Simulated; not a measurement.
# B on Pt(100): change of the work function, part 2 of 5

Wanted: Δφ(θ) for B/Pt(100), starting from the hollow site.

Plane-wave DFT, PBE, built-in PAW (the session's first sound run).

So far, work function, upper face (eV): step 2 (the clean slab) 5.65.

### Step 3. Adsorbate added, k-mesh 6×6×1, coverage 0.25 ML

System of this step: BPt16 (B/Pt(100)). The cell holds 17 atoms: 16 Pt and 1 B. Cell: a = 5.544 Å, b = 5.544 Å, c = 24.926 Å, α = 90.0°, β = 90.0°, γ = 90.0°. Vacuum lies along c.

The clean slab as it ended is repeated in the plane and the adsorbate is set on one face; the cell's size fixes the coverage, and the k-mesh shrinks with it to keep the sampling density about even. Adsorbate and upper layers relax, since the dipole depends on the height.

The input, input.yaml:

```yaml
crystal:
  lattice:
    - [5.5437171646, 0.0, 0.0]
    - [0.0, 5.5437171646, 0.0]
    - [0.0, 0.0, 24.9256255455]
  atoms:
    - { symbol: Pt, position: [0.25, 0.25, 0.3610741878] }
    - { symbol: Pt, position: [0.0, 0.0, 0.439708122] }
    - { symbol: Pt, position: [0.25, 0.25, 0.5199015937] }
    - { symbol: Pt, position: [0.0, 0.0, 0.5988385663] }
    - { symbol: Pt, position: [0.25, 0.75, 0.3610741878] }
    - { symbol: Pt, position: [0.0, 0.5, 0.439708122] }
    - { symbol: Pt, position: [0.25, 0.75, 0.5199015937] }
    - { symbol: Pt, position: [0.0, 0.5, 0.5988385663] }
    - { symbol: Pt, position: [0.75, 0.25, 0.3610741878] }
    - { symbol: Pt, position: [0.5, 0.0, 0.439708122] }
    - { symbol: Pt, position: [0.75, 0.25, 0.5199015937] }
    - { symbol: Pt, position: [0.5, 0.0, 0.5988385663] }
    - { symbol: Pt, position: [0.75, 0.75, 0.3610741878] }
    - { symbol: Pt, position: [0.5, 0.5, 0.439708122] }
    - { symbol: Pt, position: [0.75, 0.75, 0.5199015937] }
    - { symbol: Pt, position: [0.5, 0.5, 0.5988385663] }
    - { symbol: B, position: [0.25, 0.25, 0.6389258122] }
kpoints:
  mp_grid: { grid: [6, 6, 1] }
hamiltonian:
  xc: pbe
scf:
  occupations: { method: fermi_dirac, width: 0.1 }
  convergence: { dr2_threshold: 1.0e-08 }
efield:
  axis: 3
  dipole_correction: true
  ramp_position: 0.97
  ramp_width: 0.06
relax:
  f_tol: 0.02
  max_steps: 60
  constraints: [{ sites: [0, 1, 4, 5, 8, 9, 12, 13] }]
output:
  bader: true
  dos: { projected: true, e_range: [-8, 4] }
  write_potential: true
  write_density: true
  volumetric_format: npy
  elf: true
```

Command:

```console
> dft run input.yaml --threads 4 --pin off --max-ram 12288MiB --backend cpu --events-out ev --progress --plain --runs-dir out
```

Numbers of over 12 decimals in the logs are rounded to 6 here.

The program printed:

```text
[...]
Crystal: 17 atoms, lattice volume = 766.034 Å³
Basis set: ecut = 420 eV, 15007 PW (Γ), exchange–correlation on 80×80×360 points (8 copies of the dense FFT grid, shifted against one another)
Bands: 175, of which v1, the nominal top of the filled ones, is band 146 counted from 1 (145 counted from 0)
Symmetry: 8 space group operations
[...]
k-points: 10 of 36
[...]
SCF iter   1: F=—  HF=-200518.692515 eV  |F-HF|=—  |Δ(HF+E_count)|=         —  Δρ=7.54e-3  dr2=3.58e0  ethr=1.77e-3  p=-0.022 e·Å  D=-5.13e-3 V/Å  ΔV_dip=0.13 eV  dr2_dipole=4.25e-1  V_vac-E_F(+/−)=5.30/5.18 eV  ⟨swp⟩=7.8  Hψ=7465  notcnv=0  defer=64
[...]
SCF iter  12: F=-200518.572357 eV  HF=-200518.572357 eV  |F-HF|=3.20e-8  |Δ(HF+E_count)|=   1.17e-7  Δρ=5.32e-7  dr2=4.31e-9  ethr=3.44e-12  p=0.009 e·Å  D=2.03e-3 V/Å  ΔV_dip=-0.05 eV  dr2_dipole=2.23e-10  V_vac-E_F(+/−)=5.61/5.66 eV  ⟨swp⟩=17.6  Hψ=13580  notcnv=0
SCF 1 converged in 12 iterations: F = -200518.572357 eV  dr2 = 4.31e-9
[...]
relax step   1: F+E_penalty+E_count = -200518.57235672 eV  Δ(F+E_penalty+E_count) = +0.000e0 eV  max|allowed force component| = 2.379e0 eV/Å  Δτ_max = 0.0000 Å  (12 SCF iters, accepted)
[...]
SCF iter  13: F=-200519.087719 eV  HF=-200519.087719 eV  |F-HF|=1.37e-8  |Δ(HF+E_count)|=   4.71e-8  Δρ=3.95e-7  dr2=4.10e-9  ethr=3.44e-12  p=-0.011 e·Å  D=-2.65e-3 V/Å  ΔV_dip=0.07 eV  dr2_dipole=3.93e-12  V_vac-E_F(+/−)=5.73/5.67 eV  ⟨swp⟩=15.5  Hψ=12274  notcnv=0
SCF 2 converged in 13 iterations: F = -200519.087719 eV  dr2 = 4.10e-9
[...]
relax step   2: F+E_penalty+E_count = -200519.08771910 eV  Δ(F+E_penalty+E_count) = -5.154e-1 eV  max|allowed force component| = 1.196e0 eV/Å  Δτ_max = 0.1936 Å  (13 SCF iters, accepted)
SCF iter   1: F=—  HF=-200519.251767 eV  |F-HF|=—  |Δ(HF+E_count)|=         —  Δρ=3.86e-3  dr2=1.28e-1  ethr=2.08e-3  p=-0.011 e·Å  D=-2.65e-3 V/Å  ΔV_dip=0.07 eV  dr2_dipole=1.44e-2  V_vac-E_F(+/−)=5.73/5.66 eV  ⟨swp⟩=3.6  Hψ=3620  notcnv=0  defer=101
[...]
SCF iter  12: F=-200519.234642 eV  HF=-200519.234642 eV  |F-HF|=1.73e-8  |Δ(HF+E_count)|=   2.67e-8  Δρ=4.01e-7  dr2=2.51e-9  ethr=3.44e-12  p=-0.014 e·Å  D=-3.35e-3 V/Å  ΔV_dip=0.08 eV  dr2_dipole=2.41e-13  V_vac-E_F(+/−)=5.75/5.67 eV  ⟨swp⟩=15.4  Hψ=12086  notcnv=0
SCF 3 converged in 12 iterations: F = -200519.234642 eV  dr2 = 2.51e-9
relax step   3: F+E_penalty+E_count = -200519.23464242 eV  Δ(F+E_penalty+E_count) = -1.469e-1 eV  max|allowed force component| = 2.420e-1 eV/Å  Δτ_max = 0.1996 Å  (12 SCF iters, accepted)
[...]
relax step   4: F+E_penalty+E_count = -200519.25083294 eV  Δ(F+E_penalty+E_count) = -1.619e-2 eV  max|allowed force component| = 8.274e-2 eV/Å  Δτ_max = 0.0798 Å  (11 SCF iters, accepted)
[...]
relax step   5: F+E_penalty+E_count = -200519.25381532 eV  Δ(F+E_penalty+E_count) = -2.982e-3 eV  max|allowed force component| = 3.039e-2 eV/Å  Δτ_max = 0.0475 Å  (10 SCF iters, accepted)
SCF iter   1: F=—  HF=-200519.255116 eV  |F-HF|=—  |Δ(HF+E_count)|=         —  Δρ=3.67e-4  dr2=1.55e-3  ethr=1.47e-6  p=-0.017 e·Å  D=-3.96e-3 V/Å  ΔV_dip=0.10 eV  dr2_dipole=2.18e-4  V_vac-E_F(+/−)=5.76/5.67 eV  ⟨swp⟩=3.0  Hψ=3738  notcnv=0  defer=75
[...]
SCF iter   9: F=-200519.254261 eV  HF=-200519.254261 eV  |F-HF|=1.11e-8  |Δ(HF+E_count)|=   2.72e-8  Δρ=3.11e-7  dr2=1.66e-9  ethr=3.44e-12  p=-0.017 e·Å  D=-4.02e-3 V/Å  ΔV_dip=0.10 eV  dr2_dipole=2.29e-11  V_vac-E_F(+/−)=5.76/5.66 eV  ⟨swp⟩=12.1  Hψ=11648  notcnv=0
SCF 6 converged in 9 iterations: F = -200519.254261 eV  dr2 = 1.66e-9
[...]
relax step   6: F+E_penalty+E_count = -200519.25426118 eV  Δ(F+E_penalty+E_count) = -4.459e-4 eV  max|allowed force component| = 2.772e-3 eV/Å  Δτ_max = 0.0060 Å  (9 SCF iters, accepted)
NSCF: frozen V_eff on 10 k-points
[...]
SCF converged after 9 iterations
Free energy (F): -200519.254261 eV
[...]
Internal energy: -200518.436620 eV  (E = F + TS)
E sigma→0 (E₀):  -200518.845441 eV
Entropy (-TS):   -0.817641 eV (-48.097 meV/atom)
Fermi energy:    3.554353 eV
Dipole field:    D = -0.004016 V/Å  (p = -0.017003 e·Å, saw-weighted, corrected)
Work function:   Φ+ = 5.7648 eV   Φ− = 5.6647 eV
[...]
--- Forces (eV/Å), atoms counted from 1 ---
  atom   1  Pt     0.00000000     0.00000000    -0.18186819
  atom   2  Pt    -0.01168869    -0.01168869     0.07162341
  atom   3  Pt     0.00000000     0.00000000     0.00277153
  atom   4  Pt     0.00111977     0.00111977     0.00013129
  atom   5  Pt     0.00000000     0.00000000    -0.04676349
  atom   6  Pt    -0.01168869     0.01168869     0.07162341
  atom   7  Pt    -0.00000000     0.00000000    -0.00029536
  atom   8  Pt     0.00111977    -0.00111977     0.00013129
  atom   9  Pt     0.00000000     0.00000000    -0.04676349
  atom  10  Pt     0.01168869    -0.01168869     0.07162341
  atom  11  Pt     0.00000000     0.00000000    -0.00029536
  atom  12  Pt    -0.00111977     0.00111977     0.00013129
  atom  13  Pt    -0.00000000     0.00000000    -0.01435070
  atom  14  Pt     0.01168869     0.01168869     0.07162341
  atom  15  Pt    -0.00000000     0.00000000     0.00061265
  atom  16  Pt    -0.00111977    -0.00111977     0.00013129
  atom  17  B      0.00000000     0.00000000    -0.00008701
  max |Σ_I F_I| component: 2.06e-5 eV/Å
--- Band table (eV; the first three rows and the last of 10) ---
  k-point 0: bands = [... 142 lower, 3.7178, 3.7178, 3.9249, 4.1203, 4.2232, 4.3948, 4.5506, 4.5506, ... 25 higher]
  k-point 1: bands = [... 142 lower, 3.5308, 3.7069, 3.7270, 3.7896, 3.8457, 3.9784, 4.0194, 4.2456, ... 25 higher]
  k-point 2: bands = [... 142 lower, 3.4537, 3.4737, 3.4827, 3.5715, 3.6254, 3.7872, 3.8036, 3.9923, ... 25 higher]
  k-point 9: bands = [... 142 lower, 2.6512, 2.6512, 3.4505, 3.4505, 3.5564, 3.5801, 3.5827, 3.5827, ... 25 higher]
--- Relaxed structure (6 steps of the walk, 6 accepted, 0 SCFs on fresh bases) ---
  F+E_penalty+E_count = -200519.25426118 eV   max|allowed force component| = 2.772e-3 eV/Å
  atoms:
    - { symbol: Pt, position: [0.25, 0.25, 0.3610741878] }
    - { symbol: Pt, position: [0.0, 0.0, 0.439708122] }
    - { symbol: Pt, position: [0.25, 0.25, 0.519812] }
    - { symbol: Pt, position: [-0.00622464, -0.00622464, 0.604334] }
    - { symbol: Pt, position: [0.25, 0.75, 0.3610741878] }
    - { symbol: Pt, position: [0.0, 0.5, 0.439708122] }
    - { symbol: Pt, position: [0.25, 0.75, 0.520536] }
    - { symbol: Pt, position: [-0.00622464, 0.506225, 0.604334] }
    - { symbol: Pt, position: [0.75, 0.25, 0.3610741878] }
    - { symbol: Pt, position: [0.5, 0.0, 0.439708122] }
    - { symbol: Pt, position: [0.75, 0.25, 0.520536] }
    - { symbol: Pt, position: [0.506225, -0.00622464, 0.604334] }
    - { symbol: Pt, position: [0.75, 0.75, 0.3610741878] }
    - { symbol: Pt, position: [0.5, 0.5, 0.439708122] }
    - { symbol: Pt, position: [0.75, 0.75, 0.521624] }
    - { symbol: Pt, position: [0.506225, 0.506225, 0.604334] }
    - { symbol: B, position: [0.25, 0.25, 0.622049] }
--- Bader charges: 17 sites ---
  site symbol  charge [e]  shift [e]
     0     Pt     -0.0469     0.0000
     1     Pt      0.0554     0.0000
     2     Pt      0.0398     0.0000
     3     Pt     -0.1472     0.0026
     4     Pt     -0.0494     0.0000
     5     Pt      0.0554     0.0000
     6     Pt      0.0269     0.0000
     7     Pt     -0.1472     0.0026
     8     Pt     -0.0494     0.0000
     9     Pt      0.0554     0.0000
    10     Pt      0.0269     0.0000
    11     Pt     -0.1472     0.0026
    12     Pt     -0.0431     0.0000
    13     Pt      0.0554     0.0000
    14     Pt     -0.0365     0.0000
    15     Pt     -0.1472     0.0026
    16      B      0.4992     0.0103
  estimated error of the sums over rays = 5.0e-4 e
```

Run time: 4.1 min. Hardware: 4 threads of Arm Neoverse V2, shared host; peak memory 3.3 GiB; 16 min of CPU time.

Relaxation path:

| step | energy less that of the first step (eV) | largest force component (eV/Å) |
| --- | --- | --- |
| 1 | 0.0000 | 2.3790 |
| 2 | -0.5154 | 1.1960 |
| 3 | -0.6623 | 0.2420 |
| 4 | -0.6785 | 0.0827 |
| 5 | -0.6815 | 0.0304 |
| 6 | -0.6819 | 0.0028 |

Forces are held to the 8 operations that the run works with; a distortion that breaks them can't arise in this run.

The atoms that moved most (Å):

| atom | dx | dy | dz | length |
| --- | --- | --- | --- | --- |
| B17 | 0.000 | 0.000 | -0.421 | 0.421 |
| Pt4 | -0.035 | -0.035 | 0.137 | 0.145 |
| Pt8 | -0.035 | 0.035 | 0.137 | 0.145 |
| Pt16 | 0.035 | 0.035 | 0.137 | 0.145 |
| Pt12 | 0.035 | -0.035 | 0.137 | 0.145 |
| Pt15 | 0.000 | 0.000 | 0.043 | 0.043 |
| Pt7 | 0.000 | 0.000 | 0.016 | 0.016 |
| Pt11 | 0.000 | 0.000 | 0.016 | 0.016 |

Final coordinates:

```cif
data_structure
_symmetry_space_group_name_H-M 'P 1'
_symmetry_Int_Tables_number 1
_cell_length_a 5.5437
_cell_length_b 5.5437
_cell_length_c 24.9256
_cell_angle_alpha 90.000
_cell_angle_beta 90.000
_cell_angle_gamma 90.000
_cell_volume 766.03
loop_
_atom_site_label
_atom_site_type_symbol
_atom_site_fract_x
_atom_site_fract_y
_atom_site_fract_z
_atom_site_occupancy
Pt1 Pt 0.25000 0.25000 0.36107 1
Pt2 Pt 0.00000 0.00000 0.43971 1
Pt3 Pt 0.25000 0.25000 0.51981 1
Pt4 Pt 0.99378 0.99378 0.60433 1
Pt5 Pt 0.25000 0.75000 0.36107 1
Pt6 Pt 0.00000 0.50000 0.43971 1
Pt7 Pt 0.25000 0.75000 0.52054 1
Pt8 Pt 0.99378 0.50622 0.60433 1
Pt9 Pt 0.75000 0.25000 0.36107 1
Pt10 Pt 0.50000 0.00000 0.43971 1
Pt11 Pt 0.75000 0.25000 0.52054 1
Pt12 Pt 0.50622 0.99378 0.60433 1
Pt13 Pt 0.75000 0.75000 0.36107 1
Pt14 Pt 0.50000 0.50000 0.43971 1
Pt15 Pt 0.75000 0.75000 0.52162 1
Pt16 Pt 0.50622 0.50622 0.60433 1
B17 B 0.25000 0.25000 0.62205 1
```

This step gave:

```yaml
energy_at_zero_smearing: -200518.8454 eV
work_function_upper_face: 5.765 eV
work_function_lower_face: 5.665 eV
dipole_along_the_normal: -0.01700 e·Å
step_between_the_vacuum_levels: 0.1001 eV
```

Running mean over 1.96 Å of the planar mean; the ramp of the sawtooth is left out. Table of electron's electrostatic potential energy less the Fermi level by z:

| z (Å) | electron's electrostatic potential energy less the Fermi level (eV) |
| --- | --- |
| 3.5 | 5.66 |
| 4.0 | 5.66 |
| 4.5 | 5.66 |
| 5.0 | 5.66 |
| 5.5 | 5.65 |
| 6.0 | 5.62 |
| 6.5 | 5.50 |
| 7.0 | 4.96 |
| 7.5 | 2.60 |
| 8.0 | -3.03 |
| 8.5 | -8.77 |
| 9.0 | -11.3 |
| 9.5 | -11.8 |
| 10.0 | -12.0 |
| 10.5 | -12.1 |
| 11.0 | -12.1 |
| 11.5 | -11.7 |
| 12.0 | -11.5 |
| 12.5 | -11.7 |
| 13.0 | -11.9 |
| 13.5 | -11.1 |
| 14.0 | -10.7 |
| 14.5 | -11.6 |
| 15.0 | -12.5 |
| 15.5 | -10.8 |
| 16.0 | -5.12 |
| 16.5 | 1.37 |
| 17.0 | 4.71 |
| 17.5 | 5.52 |
| 18.0 | 5.71 |
| 18.5 | 5.75 |
| 19.0 | 5.76 |
| 19.5 | 5.76 |
| 20.0 | 5.76 |
| 20.5 | 5.76 |
| 21.0 | 5.76 |
| 21.5 | 5.76 |

The density of states has structure finer than the step of the table below, so its rows give means over 0.25 eV, whole bins alone (the curve runs from -8 to 1.98 eV). Peaks (eV: height): -4.510: 56.9, -3.280: 36.4, -3.100: 40.7, -2.920: 46.9, -2.110: 43.1, -2.020: 45.0, -0.840: 39.7.

The density of states by energy, zero at the Fermi level; means over each step:

energy (eV), density of states (states/eV a cell) and a bar:
```
    -7.75        1.1 
    -7.50        1.7 #
    -7.25        2.8 ##
    -7.00        6.0 #####
    -6.75        7.0 ######
    -6.50        8.6 #######
    -6.25       13.2 ############
    -6.00       18.1 #################
    -5.75       22.1 #####################
    -5.50       22.7 #####################
    -5.25       16.6 ###############
    -5.00       14.5 #############
    -4.75       20.5 ###################
    -4.50       28.7 ###########################
    -4.25       21.1 ####################
    -4.00       21.4 ####################
    -3.75       22.7 #####################
    -3.50       25.5 ########################
    -3.25       31.6 ##############################
    -3.00       31.3 ##############################
    -2.75       20.0 ###################
    -2.50       22.6 #####################
    -2.25       25.0 #######################
    -2.00       31.5 ##############################
    -1.75       24.2 #######################
    -1.50       24.1 #######################
    -1.25       29.8 ############################
    -1.00       28.3 ###########################
    -0.75       30.9 #############################
    -0.50       25.3 ########################
    -0.25       25.1 ########################
     0.00       27.8 ##########################
     0.25       16.1 ###############
     0.50        9.3 ########
     0.75        6.7 ######
     1.00        6.5 #####
     1.25        4.4 ###
     1.50        5.4 ####
     1.75        4.6 ###
```

Projected DOS per atom over height of the atomic layer and energy from the Fermi level. Layers: Pt4 Pt4 Pt4 BPt4 from below.

Ten even steps from '0' (0.04 states/eV) to '9' (2.35 states/eV), each cell a mean:
```
0101
0001
1111
3231
7863
8665
9566
8466
8556
9355
6446
8975
5574
4554
5576
3443
4853
3752
1331
0111
0000
0000
```
Columns: height of the atomic layer (Å) from 9 to 15.2 (not evenly spaced); rows upwards: energy from the Fermi level (eV) from -7.96 to 1.95.

ELF in the ca plane at fractional y = 0.250, with atoms of Pt and B within 0.2 Å of it. It is the smooth field of the valence electrons, not physical close to the nuclei.

Ten even steps from '0' (0.00) to '9' (0.68), each cell a mean:
```
12344433333333334333334432110000000000000000
13456754333333467543333322100000000000000000
23579986422234799863222211000000000000000000
23589997421225899973222111000000000000000000
23579986322234799853222211000000000000000000
13456754333333467533333322100000000000000000
12344433333333334333334432110000000000000000
12344433334333334332334554210000000000000000
12345543333333345433357887420000000000000000
23468875322234688743477788631000000000000000
23589997421234899964451137631000000000000000
23589997421234899964451147631000000000000000
23468875322234688743477888631000000000000000
12345543333333345433357887420000000000000000
12344433334333334332334554210000000000000000
```
Columns run along c (16.0 Å, from fractional 0.29 to 0.93 of the cell), rows up along a (5.5 Å). Atoms in or near the plane, at fractional coordinates: Pt at (0.36, 0.25), Pt at (0.52, 0.25), Pt at (0.36, 0.75), Pt at (0.52, 0.75), B at (0.62, 0.25).

Electrostatic potential energy in the ca plane at fractional y = 0.250, with atoms of Pt and B within 0.2 Å of it. With pseudopotentials it is smooth inside the atoms' cores, unlike the true potential.

Ten even steps from '0' (-70 eV) to '9' (9 eV), each cell a mean:
```
99998889999999988899999999999999999999999999
99974358999998743589999999999999999999999999
99840016899998400168999999999999999999999999
99730005899997200058999999999999999999999999
99840016899998400268999999999999999999999999
99975458999998744589999999999999999999999999
99998889999999988899999999999999999999999999
99999999999999998999999999999999999999999999
99987678999999876789998899999999999999999999
99852137999998521379986579999999999999999999
99730005899997200158862148999999999999999999
99730015899997200158872148999999999999999999
99852137999998521379986579999999999999999999
99987678999999876789998899999999999999999999
99999999999999999999999999999999999999999999
```
Columns run along c (16.0 Å, from fractional 0.29 to 0.93 of the cell; values clipped at the 3rd and 97th percentile), rows up along a (5.5 Å). Atoms in or near the plane, at fractional coordinates: Pt at (0.36, 0.25), Pt at (0.52, 0.25), Pt at (0.36, 0.75), Pt at (0.52, 0.75), B at (0.62, 0.25).

Valence density in the ca plane at fractional y = 0.250, with atoms of Pt and B within 0.2 Å of it. It is the smooth field of the valence electrons, not physical close to the nuclei.

Ten steps, logarithmic in the rise over the least value, from '0' (0 e/Å³) to '9' (11 e/Å³), each cell a mean:
```
00123432222222334322222211000000000000000000
01246764222223567642222110000000000000000000
01479986321124799853211100000000000000000000
02479996321124899963211100000000000000000000
01478986321224789853211100000000000000000000
01246764222223567542222110000000000000000000
00123332222222333322222211000000000000000000
00123322223222233222233221000000000000000000
01235543222222355432233321000000000000000000
01368875322223688743234432100000000000000000
01479996321124799863233332100000000000000000
01479986321124799863233332100000000000000000
01368875322223688743234432100000000000000000
01235543222222355432233321000000000000000000
00123322223222233222233221000000000000000000
```
Columns run along c (16.0 Å, from fractional 0.29 to 0.93 of the cell), rows up along a (5.5 Å). Atoms in or near the plane, at fractional coordinates: Pt at (0.36, 0.25), Pt at (0.52, 0.25), Pt at (0.36, 0.75), Pt at (0.52, 0.75), B at (0.62, 0.25).

The relaxation took 6 steps and lowered the energy by 0.68 eV; the largest force on the free atoms ends at 0.0028 eV/Å.

By hand: a sheet of dipoles makes a step −p/(ε₀A) in the electron's potential. With e/ε₀ = 180.95 V·Å, p = -0.01700 e·Å and A = 30.73 Å², that is −180.95 × (-0.01700) / 30.73 = +0.100 eV, and the two vacuum levels of the run differ by +0.100 eV.

The covered face has 5.76 eV, +0.12 eV against the clean one; the bare back face has moved by +0.02 eV, a measure of how thin the slab is.

(Continued in part 3 of 5.)

[Logs are printed without paths, hosts, clocks, repeated set-up lines and the standing remarks that a program may print on its own settings, such as how far it seeks lower states.]

[Hosts, paths, dates, database ids (printed as entryN), source tags and the programs' standing remarks are cut or masked in the printed files.]

[Maps of the electrostatic potential energy from the program leave out the sawtooth potential of an applied field or a dipole correction, so their vacuum need not be flat; planar profiles and work functions include it.]

[The density of states shown here was stored with 400 of the rows of the run's finer table, so its peaks can read low, often by over a quarter, or be missed, and its means over a window can be off by a tenth or more.]
